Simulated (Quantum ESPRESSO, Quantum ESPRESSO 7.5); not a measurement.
# 2H-WSSe, 1 layer: a series in biaxial strain

Wanted: a table for 2H-WSSe, 1 layer against biaxial strain, and what can be fitted to it.

Program: Quantum ESPRESSO 7.5. Level of theory: plane-wave DFT, PBE, GBRV ultrasoft pseudopotentials. Results are calculated unless marked as measured.

## 1. Set-up

The cell holds 3 atoms: 1 Se, 1 W and 1 S. Cell: a = 3.250 Å, b = 3.250 Å, c = 18.605 Å, α = 90.0°, β = 90.0°, γ = 120.0°. It derives from WSSe. Vacuum lies along c.

Set-up: Cell and atoms are first relaxed; each strained cell is then held and the atoms relax in it. A periodic run with 15 Å of vacuum in the starting cell and a dipole correction gives the vacuum levels, and bands follow along a path. The bands are repeated with spin-orbit coupling and fully relativistic files.

Members -2, -1, 0, 1 and 2 took the same steps and show in the table alone.

This sheet is a model structure: its symmetry is held, and its stability is not tested here.

## 2. Relaxing cell and ions of the reference

What the set-up leaves free in this member is relaxed.

ref.relax.in reads:

```
&control
  prefix = 'ref.relax'
  outdir = './out'
  pseudo_dir = './pseudo'
  nstep = 80
  forc_conv_thr = 0.0004
  calculation = 'vc-relax'
  etot_conv_thr = 1e-06
/
&system
  ibrav = 0
  nat = 3
  ntyp = 3
  ecutwfc = 50
  ecutrho = 250
  occupations = 'smearing'
  smearing = 'fd'
  degauss = 0.004
/
&electrons
  conv_thr = 1e-09
  mixing_beta = 0.4
  electron_maxstep = 120
  mixing_mode = 'plain'
/
&ions
/
&cell
  cell_dofree = '2Dxy'
  press_conv_thr = 0.3
/
ATOMIC_SPECIES
  Se  78.9710  se_pbe_v1.uspp.F.UPF
  W   183.8400  w_pbe_v1.2.uspp.F.UPF
  S   32.0600  s_pbe_v1.4.uspp.F.UPF
CELL_PARAMETERS angstrom
  3.25000000000000 0.00000000000000 0.00000000000000
  -1.62500000000000 2.81458256229943 0.00000000000000
  0.00000000000000 0.00000000000000 18.60481280840027
ATOMIC_POSITIONS crystal
  Se  0.333333333300 0.666666666700 0.403121497498
  W   0.000000000000 0.000000000000 0.505821801651
  S   0.333333333300 0.666666666700 0.596878502502
K_POINTS automatic
  12 12 1 0 0 0
```

Run with:

```bash
$ OMP_NUM_THREADS=1 mpirun -n 4 pw.x -nk 4 -in ref.relax.in > ref.relax.out
```

The program printed:

```text
Program PWSCF v.7.5 starts
[citation notice left out]

     Parallel version (MPI & OpenMP), running on       4 processor cores
     Number of MPI processes:                 4
     Threads/MPI process:                     1

     MPI processes distributed on     1 nodes
[...]
Current dimensions of program PWSCF are:
     Max number of different atomic species (ntypx) = 10
     Max number of k-points (npk) =  40000
     Max angular momentum in pseudopotentials (lmaxx) =  4
     Message from routine setup:
     using ibrav=0 with symmetry is DISCOURAGED, use correct ibrav instead

     K-points division:     npool     =       4
     Subspace diagonalization in iterative solution of the eigenvalue problem:
     a serial algorithm will be used

     G-vector sticks info
     --------------------
     sticks:   dense  smooth     PW     G-vecs:    dense   smooth      PW
     Sum         649     511    163                76845    54789    9045

     Using Slab Decomposition

     bravais-lattice index     =            0
     lattice parameter (alat)  =       6.1416  a.u.
     unit-cell volume          =    1148.4690 (a.u.)^3
     number of atoms/cell      =            3
     number of atomic types    =            3
     number of electrons       =        26.00
     number of Kohn-Sham states=           17
     kinetic-energy cutoff     =      50.0000  Ry
     charge density cutoff     =     250.0000  Ry
     scf convergence threshold =      1.0E-09
     mixing beta               =       0.4000
     number of iterations used =            8  plain     mixing
     energy convergence thresh.=      1.0E-06
     force convergence thresh. =      4.0E-04
     press convergence thresh. =      3.0E-01
     Exchange-correlation=  SLA  PW   PBX  PBC
                           (   1   4   3   4   0   0   0)
     nstep                     =           80

     celldm(1)=   6.141610  celldm(2)=   0.000000  celldm(3)=   0.000000
     celldm(4)=   0.000000  celldm(5)=   0.000000  celldm(6)=   0.000000

     crystal axes: (cart. coord. in units of alat)
               a(1) = (   1.000000   0.000000   0.000000 )
               a(2) = (  -0.500000   0.866025   0.000000 )
               a(3) = (   0.000000   0.000000   5.724558 )

     reciprocal axes: (cart. coord. in units 2 pi/alat)
               b(1) = (  1.000000  0.577350 -0.000000 )
               b(2) = (  0.000000  1.154701  0.000000 )
               b(3) = (  0.000000 -0.000000  0.174686 )

     PseudoPot. # 1 for Se read from file:
     ./pseudo/se_pbe_v1.uspp.F.UPF
     Pseudo is Ultrasoft + core correction, Zval =  6.0
     Generated by new atomic code, or converted to UPF format
     Using radial grid of  877 points,  6 beta functions with:
                l(1) =   0
                l(2) =   0
                l(3) =   1
                l(4) =   1
                l(5) =   2
                l(6) =   2
     Q(r) pseudized with  8 coefficients,  rinner =    1.300   1.300   1.300
                                                       1.300   1.300

     PseudoPot. # 2 for W  read from file:
     ./pseudo/w_pbe_v1.2.uspp.F.UPF
     Pseudo is Ultrasoft + core correction, Zval = 14.0
     Generated by new atomic code, or converted to UPF format
     Using radial grid of  923 points,  8 beta functions with:
                l(1) =   0
                l(2) =   0
                l(3) =   0
                l(4) =   1
                l(5) =   1
                l(6) =   2
                l(7) =   2
                l(8) =   3
     Q(r) pseudized with  6 coefficients,  rinner =    1.350   1.350   1.350
                                                       1.350   1.350   1.350
                                                       1.350

     PseudoPot. # 3 for S  read from file:
     ./pseudo/s_pbe_v1.4.uspp.F.UPF
     Pseudo is Ultrasoft + core correction, Zval =  6.0
     Generated by new atomic code, or converted to UPF format
     Using radial grid of  907 points,  6 beta functions with:
                l(1) =   0
                l(2) =   0
                l(3) =   1
                l(4) =   1
                l(5) =   2
                l(6) =   2
     Q(r) pseudized with  8 coefficients,  rinner =    1.300   1.300   1.300
                                                       1.300   1.300

     atomic species   valence    mass     pseudopotential
     Se                6.00    78.97100     Se( 1.00)
     W                14.00   183.84000     W ( 1.00)
     S                 6.00    32.06000     S ( 1.00)

      6 Sym. Ops. (no inversion) found

   Cartesian axes

     site n.     atom                  positions (alat units)
         1        Se     tau(   1) = (  -0.0000000   0.5773503   2.3076923  )
         2        W      tau(   2) = (   0.0000000   0.0000000   2.8956061  )
         3        S      tau(   3) = (  -0.0000000   0.5773503   3.4168655  )

     number of k points=    19  Fermi-Dirac smearing, width (Ry)=  0.0040
                       cart. coord. in units 2pi/alat
        k(    1) = (   0.0000000   0.0000000   0.0000000), wk =   0.0138889
        k(    2) = (   0.0000000   0.0962250   0.0000000), wk =   0.0833333
        k(    3) = (   0.0000000   0.1924501   0.0000000), wk =   0.0833333
        k(    4) = (   0.0000000   0.2886751   0.0000000), wk =   0.0833333
        k(    5) = (   0.0000000   0.3849002   0.0000000), wk =   0.0833333
        k(    6) = (   0.0000000   0.4811252   0.0000000), wk =   0.0833333
        k(    7) = (   0.0000000  -0.5773503   0.0000000), wk =   0.0416667
        k(    8) = (   0.0833333   0.1443376   0.0000000), wk =   0.0833333
        k(    9) = (   0.0833333   0.2405626   0.0000000), wk =   0.1666667
        k(   10) = (   0.0833333   0.3367877   0.0000000), wk =   0.1666667
[...]
k(   19) = (   0.3333333   0.5773503   0.0000000), wk =   0.0277778

     Dense  grid:    76845 G-vectors     FFT dimensions: (  32,  32, 180)

     Smooth grid:    54789 G-vectors     FFT dimensions: (  27,  27, 160)

     Estimated max dynamical RAM per process >     203.73 MB

     Estimated total dynamical RAM >     758.65 MB

     Check: negative core charge=   -0.000001

     Initial potential from superposition of free atoms

     starting charge      25.8996, renormalised to      26.0000

     negative rho (up, down):  6.115E-02 0.000E+00
     Starting wfcs are   21 randomized atomic wfcs

     total cpu time spent up to now is        2.1 secs

     per-process dynamical memory:    81.8 Mb

     Self-consistent Calculation

     iteration #  1     ecut=    50.00 Ry     beta= 0.40
[...]
atom    3 type  3   force =     0.00000000    0.00000000   -0.06726885

     Total force =     0.100825     Total SCF correction =     0.000133

     Computing stress (Cartesian axis) and pressure

     negative rho (up, down):  6.577E-02 0.000E+00
          total   stress  (Ry/bohr**3)                   (kbar)     P=      -31.15
  -0.00010849   0.00000000   0.00000000          -15.96        0.00        0.00
  -0.00000000  -0.00010849   0.00000000           -0.00      -15.96        0.00
   0.00000000   0.00000000  -0.00041828            0.00        0.00      -61.53

     Energy error            =      1.8E-02 Ry
     Gradient error          =      7.5E-02 Ry/Bohr
     Cell gradient error     =      1.6E+01 kbar

     number of scf cycles    =   2
     number of bfgs steps    =   1

     enthalpy           old  =    -226.9578595407 Ry
     enthalpy           new  =    -226.9757552934 Ry

     CASE: enthalpy          _new < enthalpy          _old

     new trust radius        =       0.1103979461 bohr
     new conv_thr            =       0.0000000010 Ry

     new unit-cell volume =   1129.06238 a.u.^3 (   167.30978 Ang^3 )
     density =      2.92658 g/cm^3

CELL_PARAMETERS (angstrom)
   3.222424117  -0.000000000   0.000000000
  -1.611212058   2.790701147   0.000000000
   0.000000000   0.000000000  18.604812808

ATOMIC_POSITIONS (crystal)
Se               0.3333333333        0.6666666667        0.4091161420
W                0.0000000000        0.0000000000        0.5053068171
S                0.3333333333        0.6666666667        0.5913988425

[...]
NEW-OLD atomic charge density approx. for the potential
     New effective cutoffs (rho, wfc):  253.98   50.85

     Check: negative core charge=   -0.000001

     negative rho (up, down):  6.604E-02 0.000E+00

     total cpu time spent up to now is       45.8 secs

     per-process dynamical memory:    88.0 Mb

     Self-consistent Calculation

     iteration #  1     ecut=    50.00 Ry     beta= 0.40
     Davidson diagonalization with overlap
     ethr =  1.00E-06,  avg # of iterations =  9.6

     negative rho (up, down):  6.604E-02 0.000E+00

     total cpu time spent up to now is       49.1 secs

     total energy              =    -226.98708034 Ry
     estimated scf accuracy    <       0.00248546 Ry

[...]
iteration # 10     ecut=    50.00 Ry     beta= 0.40
[...]
negative rho (up, down):  6.601E-02 0.000E+00

[...]
End of self-consistent calculation

[...]
the Fermi energy is     0.9886 ev

!    total energy              =    -226.98800300 Ry
     estimated scf accuracy    <          2.2E-10 Ry
     smearing contrib. (-TS)   =      -0.00000000 Ry
     internal energy E=F+TS    =    -226.98800300 Ry

     The total energy is F=E-TS. E is the sum of the following terms:
     one-electron contribution =    -938.15825977 Ry
     hartree contribution      =     469.63704645 Ry
     xc contribution           =     -79.36466781 Ry
     ewald contribution        =     320.89787814 Ry

     convergence has been achieved in  10 iterations

     negative rho (up, down):  6.601E-02 0.000E+00

     Forces acting on atoms (cartesian axes, Ry/au):

     atom    1 type  1   force =     0.00000000    0.00000000    0.03975953
     atom    2 type  2   force =     0.00000000    0.00000000   -0.00339318
     atom    3 type  3   force =     0.00000000    0.00000000   -0.03636634

     Total force =     0.053989     Total SCF correction =     0.000075

     Computing stress (Cartesian axis) and pressure

     negative rho (up, down):  6.601E-02 0.000E+00
          total   stress  (Ry/bohr**3)                   (kbar)     P=      -12.98
  -0.00002206   0.00000000   0.00000000           -3.24        0.00        0.00
   0.00000000  -0.00002206   0.00000000            0.00       -3.24        0.00
   0.00000000   0.00000000  -0.00022050            0.00        0.00      -32.44

     Energy error            =      1.2E-02 Ry
     Gradient error          =      4.0E-02 Ry/Bohr
     Cell gradient error     =      3.2E+00 kbar

     number of scf cycles    =   3
     number of bfgs steps    =   2

     enthalpy           old  =    -226.9757552934 Ry
     enthalpy           new  =    -226.9880030011 Ry

     CASE: enthalpy          _new < enthalpy          _old

     new trust radius        =       0.1217850906 bohr
     new conv_thr            =       0.0000000010 Ry

     new unit-cell volume =   1123.17487 a.u.^3 (   166.43734 Ang^3 )
     density =      2.94192 g/cm^3

CELL_PARAMETERS (angstrom)
   3.214011453  -0.000000000   0.000000000
  -1.607005727   2.783415567   0.000000000
   0.000000000   0.000000000  18.604812808

ATOMIC_POSITIONS (crystal)
Se               0.3333333333        0.6666666667        0.4125800787
W                0.0000000000        0.0000000000        0.5049968866
S                0.3333333333        0.6666666667        0.5882448364

[...]
NEW-OLD atomic charge density approx. for the potential
     New effective cutoffs (rho, wfc):  255.24   51.11

     Check: negative core charge=   -0.000001

     negative rho (up, down):  6.657E-02 0.000E+00

     total cpu time spent up to now is       67.0 secs

     per-process dynamical memory:    88.0 Mb

[...]
!    total energy              =    -226.99190173 Ry
[...]
Total force =     0.007652     Total SCF correction =     0.000073
[...]
number of bfgs steps    =   3
[...]
new trust radius        =       0.0148875630 bohr
[...]
!    total energy              =    -226.99223174 Ry
[...]
Total force =     0.002755     Total SCF correction =     0.000027
[...]
number of bfgs steps    =   4
[...]
new trust radius        =       0.0212499737 bohr
[...]
!    total energy              =    -226.99253136 Ry
[...]
Total force =     0.006489     Total SCF correction =     0.000025
[...]
number of bfgs steps    =   5
[...]
new trust radius        =       0.0233749711 bohr
[...]
!    total energy              =    -226.99276337 Ry
[...]
Total force =     0.005695     Total SCF correction =     0.000053
[...]
number of bfgs steps    =   6
[...]
new trust radius        =       0.0197068416 bohr
[...]
!    total energy              =    -226.99285694 Ry
[...]
Total force =     0.001666     Total SCF correction =     0.000035
[...]
number of bfgs steps    =   7
[...]
new trust radius        =       0.0026566874 bohr
[...]
!    total energy              =    -226.99286006 Ry
[...]
Total force =     0.000356     Total SCF correction =     0.000019
[...]
number of bfgs steps    =   8
[...]
new trust radius        =       0.0005479406 bohr
[...]
!    total energy              =    -226.99286027 Ry
[...]
Total force =     0.000004     Total SCF correction =     0.000007
[...]
Self-consistent Calculation

     iteration #  1     ecut=    50.00 Ry     beta= 0.40
     Davidson diagonalization with overlap
     ethr =  1.00E-06,  avg # of iterations = 14.4

     negative rho (up, down):  6.288E-02 0.000E+00

     total cpu time spent up to now is      192.5 secs

     total energy              =    -226.97184817 Ry
     estimated scf accuracy    <       0.11111229 Ry

[...]
iteration #  9     ecut=    50.00 Ry     beta= 0.40
[...]
[key lines of the parts left out:]
total energy              =    -226.99286253 Ry
the Fermi energy is     0.9107 ev
convergence has been achieved in   7 iterations
```

Elapsed: 3.7 min, on 4 MPI ranks of Arm Neoverse V1, shared host; peak memory 0.91 GiB; 15 min of CPU time.

Step by step:

| step | energy less that of the first step (eV) | largest force (eV/Å) | volume (Å³) |
| --- | --- | --- | --- |
| 1 | 0.0000 | 2.5804 | 170.19 |
| 2 | -0.2435 | 1.9214 | 168.66 |
| 3 | -0.4101 | 1.0223 | 167.31 |
| 4 | -0.4632 | 0.1605 | 166.44 |
| 5 | -0.4677 | 0.0510 | 167.07 |
| 6 | -0.4717 | 0.1332 | 168.13 |
| 7 | -0.4749 | 0.1185 | 169.30 |
| 8 | -0.4762 | 0.0350 | 170.29 |
| 9 | -0.4762 | 0.0075 | 170.31 |
| 10 | -0.4762 | 0.0001 | 170.28 |
| 11 | -0.4763 | 0.0001 | 170.28 |

| cell as run | before | after | change |
| --- | --- | --- | --- |
| a (Å) | 3.250 | 3.251 | +0.0 % |
| b (Å) | 3.250 | 3.251 | +0.0 % |

The atoms that moved most (Å, along periodic axes as changes of fractional coordinates times the final cell, across vacuum about the mean position):

| atom | dx | dy | dz | length |
| --- | --- | --- | --- | --- |
| Se1 | 0.000 | 0.000 | 0.182 | 0.182 |
| S3 | 0.000 | 0.000 | -0.169 | 0.169 |
| W2 | 0.000 | 0.000 | -0.013 | 0.013 |

Final coordinates:

```
Se W S
1.0
     3.25093    0.00000    0.00000
    -1.62546    2.81539    0.00000
     0.00000    0.00000   18.60481
Se W S
1 1 1
Direct
  0.33333 0.66667 0.41292
  0.00000 0.00000 0.50510
  0.33333 0.66667 0.58780
```

 The last row is no step: it is a fresh SCF in the final cell with a new plane-wave basis, -0 meV from the row before.

Read from the output:

- free energy: -3088.3952 eV
- Fermi energy: 0.9107 eV

(Continued in part 2 of 8.)

[Logs are printed without paths, hosts, clocks, repeated set-up lines and the standing remarks that a program may print on its own settings, such as how far it seeks lower states.]

[Hosts, paths, dates, database ids (printed as entryN), source tags and the programs' standing remarks are cut or masked in the printed files.]

[Maps of the electrostatic potential energy from the unnamed code leave out the sawtooth potential of an applied field or a dipole correction, so their vacuum need not be flat; planar profiles and work functions include it.]
